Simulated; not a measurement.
# Band gap of InP (honeycomb monolayer) from density functionals to GW

What gap does each level of theory give for InP (honeycomb monolayer), and in what time?

Program: an electronic-structure code. Level of theory: density functionals, hybrids and G0W0, plane waves, PAW. Results are calculated unless marked as measured.

Report form: the programs' logs are mostly left out.

In doubt: masses and optical values from hybrid runs of this build are listed as unsure, which bears on the screening that GW takes from such a start.

## Step 1: Starting point

The cell holds 2 atoms: 1 In and 1 P. Its edges and angles: a = 4.172 Å, b = 4.172 Å, c = 24.200 Å, α = 90.0°, β = 90.0°, γ = 120.0°. Vacuum lies along c.

The structure was relaxed with PBEsol. The runs that relaxed it are not among those shown. The Coulomb interaction is cut off across the vacuum.

The logs state that the PAW files were generated under PBE.

## Step 2: PBEsol on the 6×6×1 mesh

Levels along a band path and on the mesh show where this functional puts the band edges.

This step: DFT, PBEsol, plane waves, PAW; PAW set soft_1.

File input.yaml:

```yaml
crystal:
  lattice:
    - [4.1722798442, 0.0, 0.0]
    - [-2.0861399221, 3.6133003367, 0.0]
    - [0.0, 0.0, 24.2]
  atoms:
    - { symbol: In, position: [0.3333333333, 0.6666666667, 0.4901038385] }
    - { symbol: P, position: [0.6666666667, 0.3333333333, 0.5098961615] }
  periodic: [true, true, false]
kpoints:
  mp_grid: { grid: [6, 6, 1] }
  band_path:
    path:
      - [0, 0, 0]
      - [0.5, 0, 0]
      - [0.3333333333333, 0.3333333333333, 0]
      - [0, 0, 0]
    npoints: 10
hamiltonian:
  xc: pbesol
  pseudopotentials: { kind: paw, paw: { folder: soft_1 }, xc_functional: pbe }
scf:
  occupations: { method: fermi_dirac, width: 0.02 }
  n_extra_bands: 4
output:
  eigenvalues: true
  write_density: true
  write_potential: true
  elf: true
  volumetric_format: npy
```

Started as:

```console
$ dft run input.yaml --threads 8 --pin off --max-ram 17510MiB --backend cpu --events-out ev --progress --plain --runs-dir out
```

It took 1.9 s on 8 threads of Arm Neoverse V1, shared host; peak memory 0.59 GiB.

This step gave:

| Quantity | Value |
| --- | --- |
| filled bands | 9 |
| gap | 1.164 eV |
| valence top at | K |
| conduction bottom at | Γ |
| least direct gap | 1.341 eV |
| cell height | 24.2 Å |
| thickness between outer atoms | 0.4790 Å |
| ionisation potential (top face) | 5.688 eV |
| electron affinity (top face) | 4.524 eV |

Over mesh and path the gap is 1.164 eV, from k = (0.333, 0.333, 0.000) to k = Γ. The least direct gap found is 1.341 eV, at k = Γ. The program's warnings for this run: xc potential rough in thin density.

## Step 3: PBEsol+SOC on the 6×6×1 mesh

This run has two-component orbitals with spin-orbit coupling.

This step: DFT, PBEsol with spin-orbit coupling, plane waves, PAW; PAW set soft_1.

input.yaml, the sections that differ from step 2:

```yaml
hamiltonian:
  xc: pbesol
  pseudopotentials: { kind: paw_fr, paw: { folder: soft_1 }, xc_functional: pbe }
scf:
  occupations: { method: fermi_dirac, width: 0.02 }
  n_extra_bands: 8
magnetization:
  noncollinear: true
  spin_orbit: true
output:
  eigenvalues: true
# crystal, kpoints: as in step 2
```

Run time: 9.4 s. Hardware: 8 threads; peak memory 1.3 GiB.

This step gave:

```
filled bands                    : 18
gap                             : 1.157 eV
valence top at                  : K
conduction bottom at            : Γ
least direct gap                : 1.290 eV
cell height                     : 24.2 Å
thickness between outer atoms   : 0.4790 Å
ionisation potential (top face) : 5.678 eV
electron affinity (top face)    : 4.521 eV
```

Over mesh and path the gap is 1.157 eV, from k = (0.333, 0.333, 0.000) to k = Γ. The least direct gap found is 1.290 eV, at k = Γ. PBEsol+SOC against PBEsol: 1.157 − 1.164 = −0.007 eV, with the same mesh, set of files (read in its fully relativistic form for the spin-orbit run) and cutoff, and both edges at the same k points.

## Step 4: r2SCAN on the 6×6×1 mesh

r2SCAN is a meta-GGA: it depends on the kinetic-energy density as well as on the density and its gradient.

This step: DFT, r2SCAN, plane waves, PAW; PAW set soft_1.

input.yaml, the sections that differ from step 3:

```yaml
kpoints:
  mp_grid: { grid: [6, 6, 1] }
  band_path:
    path: [[0.0, 0.0, 0.0], [0.5, 0.0, 0.0], [0.3333333333, 0.3333333333, 0.0]]
    npoints: 1
hamiltonian:
  xc: r2scan
  pseudopotentials: { kind: paw, paw: { folder: soft_1 } }
scf:
  occupations: { method: fixed }
  n_extra_bands: 4
# crystal, output: as in step 3
# magnetization: removed
```

It took 2.9 s on 8 threads; peak memory 1.2 GiB; 20 s of CPU time.

Numbers from this step:

```
gap                             : 1.657 eV
valence top at                  : K
conduction bottom at            : Γ
least direct gap                : 1.807 eV
ionisation potential (top face) : 5.883 eV
electron affinity (top face)    : 4.226 eV
```

Over mesh and listed points the gap is 1.657 eV, from k = (0.333, 0.333, 0.000) to k = Γ. The least direct gap found is 1.807 eV, at k = Γ. r2SCAN against PBEsol: 1.657 − 1.164 = +0.493 eV. The runs also differ in plane-wave cutoff (420 eV and 500 eV), so how much of this comes from the functional alone is not known.

## Step 5: HSE06 on the 3×3×1 mesh

HSE06 mixes in a quarter of exact exchange at short range.

This step: DFT, HSE06, plane waves, PAW; PAW set soft_1.

input.yaml: that of step 4 with these lines changed.

```diff
@@ -10,3 +10,3 @@
 kpoints:
-  mp_grid: { grid: [6, 6, 1] }
+  mp_grid: { grid: [3, 3, 1] }
   band_path:
@@ -15,3 +15,3 @@
 hamiltonian:
-  xc: r2scan
+  xc: hse06
   pseudopotentials: { kind: paw, paw: { folder: soft_1 } }
@@ -20,2 +20,3 @@
   n_extra_bands: 4
+  convergence: { dr2_threshold: 1.0e-10 }
 output:
```

Wall time 9.1 s (8 threads); peak memory 0.86 GiB; 50 s of CPU time.

This step gave:

- gap: 2.084 eV
- valence top at: K
- conduction bottom at: Γ
- least direct gap: 2.296 eV
- ionisation potential (top face): 6.074 eV
- electron affinity (top face): 3.990 eV
- exact-exchange fraction: 0.25

Over mesh and listed points the gap is 2.084 eV, from k = (0.333, 0.333, 0.000) to k = Γ. The least direct gap found is 2.296 eV, at k = Γ. HSE06 against PBEsol: 2.084 − 1.164 = +0.920 eV. The runs also differ in mesh (6×6×1 and 3×3×1), so how much of this comes from the functional alone is not known.

## Step 6: PBE0 on the 3×3×1 mesh

PBE0 mixes in a quarter of exact exchange at all distances.

This step: DFT, PBE0, plane waves, PAW; PAW set soft_1.

input.yaml: that of step 5 with these lines changed.

```diff
@@ -15,3 +15,3 @@
 hamiltonian:
-  xc: hse06
+  xc: pbe0
   pseudopotentials: { kind: paw, paw: { folder: soft_1 } }
@@ -20,4 +20,7 @@
   n_extra_bands: 4
-  convergence: { dr2_threshold: 1.0e-10 }
 output:
   eigenvalues: true
+  write_density: true
+  write_potential: true
+  elf: true
+  volumetric_format: npy
```

It took 8.8 s on 8 threads; peak memory 0.86 GiB; 48 s of CPU time.

Numbers from this step:

```yaml
gap: 2.798 eV
valence_top_at: K
conduction_bottom_at: Γ
least_direct_gap: 3.014 eV
ionisation_potential_top_face: 6.442 eV
electron_affinity_top_face: 3.644 eV
exact_exchange_fraction: 0.25
```

Over mesh and listed points the gap is 2.798 eV, from k = (0.333, 0.333, 0.000) to k = Γ. The least direct gap found is 3.014 eV, at k = Γ. PBE0 against HSE06: 2.798 − 2.084 = +0.714 eV, with the same mesh, files and cutoff, and both edges at the same k points. The program's warnings for this run: xc potential rough in thin density.

## Step 7: G0W0@PBEsol, 6×6×1 mesh, 707 empty bands, screening to 90 eV, PAW set soft_1 files

G0W0 replaces the xc potential by a self-energy built once from the orbitals of the start. Levels are corrected in the window of bands that the input names, at points of the mesh.

This step: G0W0 on PBEsol, plane waves, PAW; PAW set soft_1.

File input.yaml:

```yaml
crystal:
  lattice:
    - [4.1722798442, 0.0, 0.0]
    - [-2.0861399221, 3.6133003367, 0.0]
    - [0.0, 0.0, 24.2]
  atoms:
    - { symbol: In, position: [0.3333333333, 0.6666666667, 0.4901038385] }
    - { symbol: P, position: [0.6666666667, 0.3333333333, 0.5098961615] }
  periodic: [true, true, false]
kpoints:
  mp_grid: { grid: [6, 6, 1] }
hamiltonian:
  xc: pbesol
  pseudopotentials: { kind: paw, paw: { folder: soft_1 }, xc_functional: pbe }
scf:
  occupations: { method: fixed }
  convergence: { dr2_threshold: 1.0e-10 }
gw:
  n_empty_bands: 707
  ecut_chi: 90.0
  qp_bands: [v2, c2]
  qp_kpoints: band_edges
  screening: { model: contour_deformation }
```

It took 5.5 min on 8 threads; peak memory 14 GiB; 42 min of CPU time.

This step gave:

```yaml
bands_summed: 716
plane_waves_in_the_screening_matrix: 739
g0w0_gap_over_the_corrected_points: 2.260 eV
k_of_the_valence_top: 0.3333, 0.3333, 0
k_of_the_conduction_bottom: 0, 0, 0
starting_gap_on_the_mesh: 1.164 eV
z_at_the_valence_top: 0.6629
z_at_the_conduction_bottom: 0.7068
least_direct_g0w0_gap_over_the_corrected_points: 2.396 eV
```

Over 6 of 7 irreducible mesh points the G0W0 gap is 2.260 eV, from k = (0.333, 0.333, 0.000) to k = Γ. The PBEsol gap of this run on the mesh is 1.164 eV. The two states that bound the G0W0 gap lie that far apart at the start, so the correction of the gap is 2.260 − 1.164 = +1.096 eV.

## Step 8: G0W0@HSE06, 6×6×1 mesh, 328 empty bands, screening to 54 eV, PAW set soft_1 files

This step: G0W0 on HSE06, plane waves, PAW; PAW set soft_1.

input.yaml, the sections that differ from step 7:

```yaml
hamiltonian:
  xc: hse06
  pseudopotentials: { kind: paw, paw: { folder: soft_1 } }
scf:
  occupations: { method: fixed }
gw:
  n_empty_bands: 328
  ecut_chi: 54.0
  qp_bands: [v2, c2]
  qp_kpoints: band_edges
  screening: { model: contour_deformation }
# crystal, kpoints: as in step 7
```

Run time: 3.2 min. Hardware: 8 threads; peak memory 2.2 GiB.

This step gave:

| Item | Value |
| --- | --- |
| bands summed | 337 |
| plane waves in the screening matrix | 347 |
| G0W0 gap over the corrected points | 3.006 eV |
| k of the valence top | 0.3333, 0.3333, 0 |
| k of the conduction bottom | 0, 0, 0 |
| starting gap on the mesh | 2.052 eV |
| Z at the valence top | 0.7320 |
| Z at the conduction bottom | 0.7738 |
| least direct G0W0 gap over the corrected points | 3.053 eV |

Over 6 of 7 irreducible mesh points the G0W0 gap is 3.006 eV, from k = (0.333, 0.333, 0.000) to k = Γ. The HSE06 gap of this run on the mesh is 2.052 eV. The two states that bound the G0W0 gap lie that far apart at the start, so the correction of the gap is 3.006 − 2.052 = +0.954 eV. G0W0@HSE06 against G0W0@PBEsol with 337 bands (a further run, in the table below): 3.006 − 2.285 = +0.721 eV, with the same mesh, files and cutoffs, and both edges at the same k points.

## Step 9: Gap and time by level

Each gap is the least one over the points named; times are wall times on shared hosts, not benchmarks. A G0W0 time includes the run's own self-consistent start. Runs with listed points see these and the mesh alone, so an edge that moves elsewhere is missed. Rows marked * are further runs, not shown as steps, whose inputs differ from the G0W0 step on the same start in the columns given; solver thresholds can differ too.

```
       level   mesh       files, cutoff  bands summed, screening                          points  gap (eV)            valence top  conduction bottom  least direct gap (eV)     time
      PBEsol  6×6×1  soft_1 PAW, 420 eV                        -                   mesh and path     1.164  (0.333, 0.333, 0.000)                  Γ                  1.341    1.9 s
  PBEsol+SOC  6×6×1  soft_1 PAW, 420 eV                        -                   mesh and path     1.157  (0.333, 0.333, 0.000)                  Γ                  1.290    9.4 s
      r2SCAN  6×6×1  soft_1 PAW, 500 eV                        -          mesh and listed points     1.657  (0.333, 0.333, 0.000)                  Γ                  1.807    2.9 s
       HSE06  3×3×1  soft_1 PAW, 420 eV                        -          mesh and listed points     2.084  (0.333, 0.333, 0.000)                  Γ                  2.296    9.1 s
        PBE0  3×3×1  soft_1 PAW, 420 eV                        -          mesh and listed points     2.798  (0.333, 0.333, 0.000)                  Γ                  3.014    8.8 s
G0W0@PBEsol*  6×6×1  soft_1 PAW, 420 eV               125, 27 eV  6 of 7 irreducible mesh points     2.280                      Γ                  Γ                  2.280     13 s
G0W0@PBEsol*  6×6×1  soft_1 PAW, 420 eV               337, 54 eV  6 of 7 irreducible mesh points     2.285  (0.333, 0.333, 0.000)                  Γ                  2.359     64 s
 G0W0@PBEsol  6×6×1  soft_1 PAW, 420 eV               716, 90 eV  6 of 7 irreducible mesh points     2.260  (0.333, 0.333, 0.000)                  Γ                  2.396  5.5 min
G0W0@PBEsol*  3×3×1  soft_1 PAW, 420 eV               337, 54 eV   all 3 irreducible mesh points     1.882  (0.333, 0.333, 0.000)                  Γ                  1.973     19 s
  G0W0@HSE06  6×6×1  soft_1 PAW, 420 eV               337, 54 eV  6 of 7 irreducible mesh points     3.006  (0.333, 0.333, 0.000)                  Γ                  3.053  3.2 min
```

## Step 10: Summary of results

```yaml
pbesol_over_mesh_and_path: 1.164 eV
pbesol_soc_over_mesh_and_path: 1.157 eV
r2scan_over_mesh_and_listed_points: 1.657 eV
hse06_over_mesh_and_listed_points: 2.084 eV
pbe0_over_mesh_and_listed_points: 2.798 eV
g0w0_pbesol_716_bands_6x6x1_over_6_of_7_irreducible_mesh_points: 2.260 eV
g0w0_hse06_over_6_of_7_irreducible_mesh_points: 3.006 eV
known_limits: finite bands, screening cutoff and k mesh; no spin-orbit coupling in G0W0; d shells not analysed; screening cutoff under 40 eV in some runs
```

In words: The rows run from 1.157 eV (PBEsol+SOC) to 3.006 eV (G0W0@HSE06). They differ in mesh, plane-wave cutoff, bands and screening cutoff of G0W0 and the points over which the gap was sought as well as in level, so only pairs that share these are like for like. PBEsol+SOC against PBEsol: 1.157 − 1.164 = −0.007 eV, with the same mesh, set of files (read in its fully relativistic form for the spin-orbit run) and cutoff, and both edges at the same k points. PBE0 against HSE06: 2.798 − 2.084 = +0.714 eV, with the same mesh, files and cutoff, and both edges at the same k points. G0W0@HSE06 against G0W0@PBEsol with 337 bands: 3.006 − 2.285 = +0.721 eV, with the same mesh, files and cutoffs, and both edges at the same k points. G0W0@PBEsol (716 bands, 6×6×1) moves the gap of its own start on the mesh by 2.260 − 1.164 = +1.096 eV, between the same two levels. Both edges that PBEsol shows over mesh and path lie at k points where levels were corrected. Levels at other points were not corrected, so a lower G0W0 gap elsewhere in the zone is not ruled out. G0W0@HSE06 moves the gap of its own start on the mesh by 3.006 − 2.052 = +0.954 eV, between the same two levels. Both edges that HSE06 shows over mesh and listed points lie at k points where levels were corrected. Levels at other points were not corrected, so a lower G0W0 gap elsewhere in the zone is not ruled out. What spin-orbit coupling does to the G0W0 levels was not computed, so no sum with the G0W0 gap is formed. For G0W0@PBEsol: from 125 bands and 27 eV to 716 bands and 90 eV the gap moves by 2.260 − 2.280 = −0.020 eV (rung by rung 2.280, 2.285, 2.260 eV); bands and screening cutoff rise together, so their parts are not told apart. The states that bound the gap change along the series, so no limit is drawn and it is not known. The other G0W0 rows are shown at one basis each (337 bands), so their distance from the limit is not known here. With the 3×3×1 mesh in place of the 6×6×1 mesh and all else as in the G0W0@PBEsol row with 337 bands, the gap differs by 1.882 − 2.285 = −0.403 eV, and that of the start by 1.140 − 1.164 = −0.024 eV. The G0W0 runs are scalar-relativistic. One-shot GW is known to converge slowly in bands for compounds with shallow d shells. The cell holds In; the filling of the d shell and its place against the gap were not analysed here. G0W0 is shown with one set of atomic data (soft_1 PAW), so the error from the files is not known here. A screening cutoff under 40 eV is crude: G0W0@PBEsol with 125 bands at 27 eV. Failed or unusable runs of this series, left out of the table: G0W0@PBEsol (6×6×1 mesh, soft_1 PAW files, 420 eV, 1299 empty bands) reached its time limit after 25 min.

[Paths, hosts, dates, memory and timing lines, banners, echoed tables and standing remarks are left out of the program output.]

[Logs are printed without paths, hosts, clocks, repeated set-up lines and the standing remarks that a program may print on its own settings, such as how far it seeks lower states.]

[Runs of the session that timed out or met a known fault of the program may be left out.]

[Cells called generated may have been cut or substituted from an entry of the Crystallography Open Database or the Materials Project.]

[Hosts, paths, dates, database ids (printed as entryN), source tags and the programs' standing remarks are cut or masked in the printed files.]
